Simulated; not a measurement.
# The 1T-NiCl2 monolayer between two gates, part 3 of 3

Aim: charge, voltage and capacitance of the 1T-NiCl2 monolayer in a field-effect set-up.

Plane-wave DFT, PBE-D3(BJ), built-in PAW.

So far. Step 7 (Gated layer, added electrons -2×10¹³ per cm²): Against the uncharged case this takes -1.52 V.

## Step 8: Gated layer, added electrons 6×10¹³ per cm²

File input.yaml:

```yaml
crystal:
  lattice:
    - [3.4522872836, 0.0, 0.0]
    - [-1.7261436418, 2.9897684888, 0.0]
    - [0.0, 0.0, 34.4332998469]
  atoms:
    - { symbol: Cl, position: [0.6666666667, 0.3333333333, 0.4617623077], spin: 0.21 }
    - { symbol: Ni, position: [0.0, 0.0, 0.5], spin: 1.47 }
    - { symbol: Cl, position: [0.3333333333, 0.6666666667, 0.5382376923], spin: 0.21 }
  periodic: [true, true, false]
  symmetry: { detect: true }
magnetization:
  spin_polarized: true
total_charge: -0.06193
kpoints:
  mp_grid: { grid: [48, 48, 1] }
  band_path:
    path: [[0, 0, 0], [0.5, 0, 0], [0.33333333, 0.33333333, 0], [0, 0, 0]]
    npoints: 16
hamiltonian:
  xc: pbe
  dispersion: d3bj
scf:
  occupations: { method: fermi_dirac, width: 0.02585 }
  convergence: { dr2_threshold: 1.0e-10 }
output:
  forces: true
  eigenvalues: true
  dos: { projected: true, e_range: [-3, 3], de: 0.01 }
  write_potential: true
  write_density: true
  volumetric_format: npy
  elf: true
external_charges:
  - { charge: 0, barrier: 10, axis: 3, height: 23.033, sigma: 0.25 }
  - { charge: 0.030965, axis: 3, height: 24.533, sigma: 0.5 }
  - { charge: 0, barrier: 10, axis: 3, height: 11.4, sigma: 0.25 }
  - { charge: 0.030965, axis: 3, height: 9.9, sigma: 0.5 }
```

Run with:

```
$ dft run input.yaml --threads 8 --pin off --max-ram 12288MiB --backend cpu --events-out ev --progress --plain --runs-dir out
```

Numbers of over 12 decimals in the logs are rounded to 6 here.

Output:

```text
[...]
Crystal: 3 atoms, lattice volume = 355.405 Å³
Basis set: ecut = 420 eV, 6871 PW (Γ), exchange–correlation on 48×48×480 points (8 copies of the dense FFT grid, shifted against one another)
Bands: 21, of which v1, the nominal top of the filled ones, is band 16 counted from 1 (15 counted from 0)
Symmetry: 6 space group operations
k-points: 217 of 2304 (time reversal used)
[...]
k-point 0 ↑: bands = [... 12 lower, -5.4036, -5.4036, -5.0326, -3.7171, -3.7171, 0.8122, 1.8088, 2.5430, ... 1 higher]
  k-point 1 ↑: bands = [... 12 lower, -5.3933, -5.3700, -5.0195, -3.7305, -3.7205, 0.8278, 1.8167, 2.5633, ... 1 higher]
  k-point 2 ↑: bands = [... 12 lower, -5.3807, -5.3084, -4.9871, -3.7696, -3.7304, 0.8740, 1.8398, 2.6237, ... 1 higher]
  k-point 216 ↓: bands = [... 12 lower, -4.4257, -4.1432, -4.1432, -2.3828, -2.3828, 2.8168, 4.7942, 4.7942, ... 1 higher]
[key lines of the parts left out:]
SCF converged after 11 iterations
Magnetization: 1.9381 μB (17.0000 up, 15.0619 down)
Free energy (F): -8001.423167 eV
Fermi energy:    -2.553047 eV
```

The job ended after 55 s (8 threads of Arm Neoverse V2, shared host; peak memory 2.7 GiB; 7.1 min of CPU time).

Against the uncharged case this takes +3.43 V.

## Step 9: Gated layer, added electrons -6×10¹³ per cm²

input.yaml: that of step 8 with these lines changed.

```diff
@@ -13,3 +13,3 @@
   spin_polarized: true
-total_charge: -0.06193
+total_charge: 0.06193
 kpoints:
@@ -35,4 +35,4 @@
   - { charge: 0, barrier: 10, axis: 3, height: 23.033, sigma: 0.25 }
-  - { charge: 0.030965, axis: 3, height: 24.533, sigma: 0.5 }
+  - { charge: -0.030965, axis: 3, height: 24.533, sigma: 0.5 }
   - { charge: 0, barrier: 10, axis: 3, height: 11.4, sigma: 0.25 }
-  - { charge: 0.030965, axis: 3, height: 9.9, sigma: 0.5 }
+  - { charge: -0.030965, axis: 3, height: 9.9, sigma: 0.5 }
```

Output:

```text
[...]
Crystal: 3 atoms, lattice volume = 355.405 Å³
Basis set: ecut = 420 eV, 6871 PW (Γ), exchange–correlation on 48×48×480 points (8 copies of the dense FFT grid, shifted against one another)
Bands: 21, of which v1, the nominal top of the filled ones, is band 16 counted from 1 (15 counted from 0)
Symmetry: 6 space group operations
k-points: 217 of 2304 (time reversal used)
[...]
k-point 0 ↑: bands = [... 12 lower, -10.9588, -10.9588, -10.7138, -9.3455, -9.3455, -4.2417, -3.0731, -1.8741, ... 1 higher]
  k-point 1 ↑: bands = [... 12 lower, -10.9755, -10.9431, -10.6943, -9.3589, -9.3488, -4.2241, -3.0512, -1.8693, ... 1 higher]
  k-point 2 ↑: bands = [... 12 lower, -11.0066, -10.9048, -10.6522, -9.3980, -9.3585, -4.1721, -2.9870, -1.8549, ... 1 higher]
  k-point 216 ↓: bands = [... 12 lower, -10.1467, -9.8635, -9.8635, -8.0615, -8.0615, -2.6782, -0.4740, -0.4740, ... 1 higher]
[key lines of the parts left out:]
SCF converged after 12 iterations
Magnetization: 1.9381 μB (16.9381 up, 15.0000 down)
Free energy (F): -8000.681678 eV
Fermi energy:    -9.433905 eV
```

The job ended after 64 s (8 threads; peak memory 2.7 GiB).

Against the uncharged case this takes -3.45 V.

## Step 10: The series together

This step: plane-wave DFT, PBE-D3(BJ), built-in PAW; charging by gates.

The potential behind each gate is read from every run and counted from the uncharged case.

Voltage on the gate against the layer's Fermi level, from the uncharged case, mean of the two gates. The gate voltage by added electrons:

| added electrons (10¹³ per cm²) | gate voltage (V) |
| --- | --- |
| -6.00 | -3.45 |
| -2.00 | -1.52 |
| -0.50 | -0.774 |
| 0.00 | 0 |
| 0.50 | 0.774 |
| 2.00 | 1.52 |
| 6.00 | 3.43 |

Charge step over voltage step between neighbouring densities. Table of total capacitance by added electrons:

| added electrons (10¹³ per cm²) | total capacitance (µF/cm²) |
| --- | --- |
| -4.00 | 3.32 |
| -1.25 | 3.22 |
| -0.25 | 1.04 |
| 0.25 | 1.04 |
| 1.25 | 3.23 |
| 4.00 | 3.35 |

Total moment against added electrons:

| added electrons (1e13 /cm²) | total moment (μB) |
| --- | --- |
| -6.00 | 1.94 |
| -2.00 | 1.98 |
| -0.50 | 1.99 |
| 0.00 | 2 |
| 0.50 | 1.99 |
| 2.00 | 1.98 |
| 6.00 | 1.94 |

By hand: 10¹³ electrons per cm² are 0.001 e/Å², which by Gauss's law end a field of 0.181 V/Å. At 6×10¹³ holes per cm², shared by two gates, the field towards a gate is 0.543 V/Å, which over the 6 Å from the outer atoms would drop 3.26 V; the run needs 3.45 V.

## Step 11: Varying the input

This step: plane-wave DFT, PBE-D3(BJ), built-in PAW.

A run with a changed input: it repeats the earlier run at 0.5 × 10¹³ added electrons per cm² with scf.mixing.algorithm to anderson, scf.mixing.beta to 0.9 and scf.mixing.ndim to 2.

input.yaml, the sections that differ from step 9:

```yaml
total_charge: -0.00516
kpoints:
  mp_grid: { grid: [48, 48, 1] }
scf:
  occupations: { method: fermi_dirac, width: 0.02585 }
  convergence: { dr2_threshold: 1.0e-10 }
  mixing: { algorithm: anderson, beta: 0.9, ndim: 2 }
output:
  forces: true
  eigenvalues: true
  write_potential: true
  write_density: true
  volumetric_format: npy
external_charges:
  - { charge: 0, barrier: 10, axis: 3, height: 23.033, sigma: 0.25 }
  - { charge: 0.00258, axis: 3, height: 24.533, sigma: 0.5 }
  - { charge: 0, barrier: 10, axis: 3, height: 11.4, sigma: 0.25 }
  - { charge: 0.00258, axis: 3, height: 9.9, sigma: 0.5 }
# crystal, magnetization, hamiltonian: as in step 9
```

Output:

```text
[...]
Crystal: 3 atoms, lattice volume = 355.405 Å³
Basis set: ecut = 420 eV, 6871 PW (Γ), exchange–correlation on 48×48×480 points (8 copies of the dense FFT grid, shifted against one another)
Bands: 21, of which v1, the nominal top of the filled ones, is band 16 counted from 1 (15 counted from 0)
Symmetry: 6 space group operations
k-points: 217 of 2304 (time reversal used)
[...]
Starting moments: Σ|m| = 1.89 μB on 3 of 3 sites
[...]
SCF iter  44: F=-8001.198918 eV  HF=-8001.198918 eV  |F-HF|=3.64e-11  |Δ(HF+E_count)|=  6.46e-11  Δρ=5.09e-8 (↑2.68e-8 ↓5.09e-8)  dr2=7.58e-11  dr2_m=7.16e-13  M=1.995 μB ∫|m|=2.066 μB  ethr=1.00e-12  ⟨swp⟩=8.9  Hψ=69024  notcnv=0
SCF 1 converged in 44 iterations: F = -8001.198918 eV  dr2 = 7.58e-11
[...]
this state was not tested for a lower state beside it, because the mixer in use, unlike msr1, does not test its closes by its own steps (another_mixer; see scf.mixing.algorithm and scf.lower_state_search)
SCF converged after 44 iterations
Magnetization: 1.9948 μB (17.0000 up, 15.0052 down)
Absolute magnetization: 2.0656 μB (∫|ρ↑−ρ↓|, with the PAW one-centre terms)
[...]
Per-site moments (μB) at R_I (Å): [(0.209398, 0.985377), (1.472191, 0.985377), (0.209397, 0.985377)]
Free energy (F): -8001.198918 eV
[...]
Internal energy: -8001.198235 eV  (E = F + TS)
E sigma→0 (E₀):  -8001.198576 eV
Entropy (-TS):   -0.000683 eV (-0.228 meV/atom)
Fermi energy:    -5.209217 eV
[...]
--- Forces (eV/Å), atoms and charges each counted from 1 ---
  atom   1  Cl    -0.00000000     0.00000000    -0.00120374
  atom   2  Ni    -0.00000000     0.00000000    -0.00000551
  atom   3  Cl     0.00000000     0.00000000     0.00121004
  external charge   1     0.00000000     0.00000000     0.00010332
  external charge   2     0.00000000     0.00000000    -0.00005834
  external charge   3     0.00000000     0.00000000    -0.00010322
  external charge   4     0.00000000     0.00000000     0.00005834
  max |Σ_I F_I| component, the external charges' with the atoms': 8.91e-7 eV/Å
--- Band table (eV; the first three rows and the last of 434) ---
  k-point 0 ↑: bands = [... 12 lower, -7.9377, -7.9377, -7.6636, -6.3125, -6.3125, -1.4332, -0.1733, 0.3299, ... 1 higher]
  k-point 1 ↑: bands = [... 12 lower, -7.9486, -7.9186, -7.6462, -6.3260, -6.3159, -1.4161, -0.1550, 0.3391, ... 1 higher]
  k-point 2 ↑: bands = [... 12 lower, -7.9682, -7.8742, -7.6068, -6.3654, -6.3257, -1.3655, -0.1022, 0.3679, ... 1 higher]
  k-point 216 ↓: bands = [... 12 lower, -7.0587, -6.7724, -6.7724, -4.9711, -4.9711, 0.3154, 2.4136, 2.4136, ... 1 higher]
```

It took 2 min on 8 threads; peak memory 2.7 GiB.

This step gave:

- energy at zero smearing: -8001.1986 eV
- total moment: 1.995 μB
- site moments: 0.2094, 1.472, 0.2094 μB
- potential beyond the upper barrier and gate, less the barrier, from the Fermi level: 5.209 eV

| quantity | this run | earlier run | difference |
| --- | --- | --- | --- |
| total moment (μB) | 1.995 | 1.995 | -5.3e-15 |
| potential beyond the upper barrier and gate, less the barrier, from the Fermi level (eV) | 5.209 | 5.209 | 0 |

Nothing in the table moves by 0.01 in its unit. The run took 44 SCF cycles against 13.

## Step 12: A changed input

Another changed input: it repeats the earlier run at 0.5 × 10¹³ added electrons per cm² with scf.n_extra_bands to 4, scf.occupations.method from fermi_dirac to methfessel_paxton and scf.occupations.width from 0.02585 to 0.2.

input.yaml: that of step 11 with these lines changed.

```diff
@@ -20,5 +20,5 @@
 scf:
-  occupations: { method: fermi_dirac, width: 0.02585 }
+  occupations: { method: methfessel_paxton, width: 0.2 }
   convergence: { dr2_threshold: 1.0e-10 }
-  mixing: { algorithm: anderson, beta: 0.9, ndim: 2 }
+  n_extra_bands: 4
 output:
```

Output:

```text
[...]
Crystal: 3 atoms, lattice volume = 355.405 Å³
Basis set: ecut = 420 eV, 6871 PW (Γ), exchange–correlation on 48×48×480 points (8 copies of the dense FFT grid, shifted against one another)
Bands: 21, of which v1, the nominal top of the filled ones, is band 16 counted from 1 (15 counted from 0)
Symmetry: 6 space group operations
k-points: 217 of 2304 (time reversal used)
[...]
Starting moments: Σ|m| = 1.89 μB on 3 of 3 sites
[...]
SCF iter   8: F=—  HF=-8001.194248 eV  |F-HF|=—  |Δ(HF+E_count)|=         —  Δρ=5.18e-5 (↑4.18e-6 ↓5.18e-5)  dr2=8.28e-6  dr2_m=2.14e-6  M=1.995 μB ∫|m|=2.067 μB  β_m=0.82  ethr=1.60e-8  ⟨swp⟩=2.6  Hψ=15336  notcnv=0
[...]
iteration 8: the input's own smearing fills from here on; a Gaussian of 0.2 eV has filled iterations ahead of it
SCF iter   9: F=—  HF=-8001.194256 eV  |F-HF|=—  |Δ(HF+E_count)|=   8.09e-6  S|Δr|=    0.00e0  Δρ=9.64e-5 (↑3.91e-5 ↓9.64e-5)  dr2=5.61e-5  dr2_m=2.92e-6  M=1.995 μB ∫|m|=2.067 μB  β_m=0.56  ethr=1.60e-8  ⟨swp⟩=3.1  Hψ=19998  notcnv=0  recentre
[...]
SCF iter  15: F=-8001.194247 eV  HF=-8001.194247 eV  |F-HF|=2.09e-11  |Δ(HF+E_count)|=  5.91e-11  S|Δr|=    0.00e0  Δρ=6.70e-8 (↑6.70e-8 ↓3.79e-8)  dr2=2.67e-11  dr2_m=4.31e-12  M=1.995 μB ∫|m|=2.067 μB  ethr=1.00e-12  ⟨swp⟩=12.4  Hψ=71343  notcnv=0
SCF 1 converged in 15 iterations: F = -8001.194247 eV  dr2 = 2.67e-11
[...]
SCF converged after 15 iterations
Magnetization: 1.9948 μB (17.0000 up, 15.0052 down)
Absolute magnetization: 2.0659 μB (∫|ρ↑−ρ↓|, with the PAW one-centre terms)
[...]
Per-site moments (μB) at R_I (Å): [(0.209840, 0.985377), (1.471863, 0.985377), (0.209840, 0.985377)]
Free energy (F): -8001.194247 eV
[...]
Internal energy: -8001.202744 eV  (E = F + TS)
E sigma→0 (E₀):  -8001.196371 eV
Entropy (-TS):   0.008497 eV (2.832 meV/atom)
Fermi energy:    -5.211959 eV
[...]
--- Forces (eV/Å), atoms and charges each counted from 1 ---
  atom   1  Cl     0.00000000    -0.00000000     0.00095178
  atom   2  Ni    -0.00000000     0.00000000    -0.00000309
  atom   3  Cl     0.00000000     0.00000000    -0.00094837
  external charge   1     0.00000000     0.00000000     0.00010394
  external charge   2     0.00000000     0.00000000    -0.00005834
  external charge   3     0.00000000     0.00000000    -0.00010384
  external charge   4     0.00000000     0.00000000     0.00005834
  max |Σ_I F_I| component, the external charges' with the atoms': 4.21e-7 eV/Å
--- Band table (eV; the first three rows and the last of 434) ---
  k-point 0 ↑: bands = [... 12 lower, -7.9395, -7.9395, -7.6637, -6.3130, -6.3130, -1.4339, -0.1741, 0.3295, ... 1 higher]
  k-point 1 ↑: bands = [... 12 lower, -7.9500, -7.9202, -7.6464, -6.3264, -6.3163, -1.4167, -0.1558, 0.3388, ... 1 higher]
  k-point 2 ↑: bands = [... 12 lower, -7.9692, -7.8756, -7.6072, -6.3658, -6.3262, -1.3662, -0.1030, 0.3675, ... 1 higher]
  k-point 216 ↓: bands = [... 12 lower, -7.0591, -6.7719, -6.7719, -4.9712, -4.9712, 0.3145, 2.4128, 2.4128, ... 1 higher]
```

The job ended after 57 s (8 threads; peak memory 2.7 GiB; 7.5 min of CPU time).

| quantity | this run | earlier run | difference |
| --- | --- | --- | --- |
| total moment (μB) | 1.995 | 1.995 | -1.6e-12 |
| potential beyond the upper barrier and gate, less the barrier, from the Fermi level (eV) | 5.212 | 5.209 | 0.0028 |

Nothing in the table moves by 0.01 in its unit. The run took 15 SCF cycles against 13.

The change did no harm here.

## Step 13: Summary of results

| Quantity | Value |
| --- | --- |
| gap with uncharged gates | 1.17 eV |
| gate voltage at 6×10¹³ holes per cm² | -3.45 V |
| gate voltage at 6×10¹³ electrons per cm² | +3.43 V |
| total capacitance near 4×10¹³ holes per cm² | 3.32 µF/cm² |

What this shows: Putting 6×10¹³ holes per cm² on the layer takes -3.45 V on the gates; how far the Fermi level moves against the bands is taken for single layers without spin and with an even electron count alone. Between the first holes and the first electrons the voltage runs over 1.55 V: the drop across the plates for that charge, plus the way of the Fermi level through the region of the 1.17 eV gap. The zero of the voltage lies where the smearing puts the uncharged Fermi level. Plates 6 Å apart on both sides would give 2.95 µF/cm² in vacuum; the computed total runs from 1.0 to 3.35 µF/cm². A value over that of the plates means that the screening charge has its centre outside the outer atoms; a low density of states works the other way. The moment changes from 1.94 to 1.94 μB over the range of doping. Few carriers sample few k-points, so the slopes at the lowest densities depend on the mesh and on the temperature. The gates are charged sheets behind model barriers, not atoms. The magnetic order is the one reached from the typed start; other orders were not compared.

[Logs are printed without paths, hosts, clocks, repeated set-up lines and the standing remarks that a program may print on its own settings, such as how far it seeks lower states.]

[Hosts, paths, dates, database ids (printed as entryN), source tags and the programs' standing remarks are cut or masked in the printed files.]

[Maps of the electrostatic potential energy from the program leave out the sawtooth potential of an applied field or a dipole correction, so their vacuum need not be flat; planar profiles and work functions include it.]
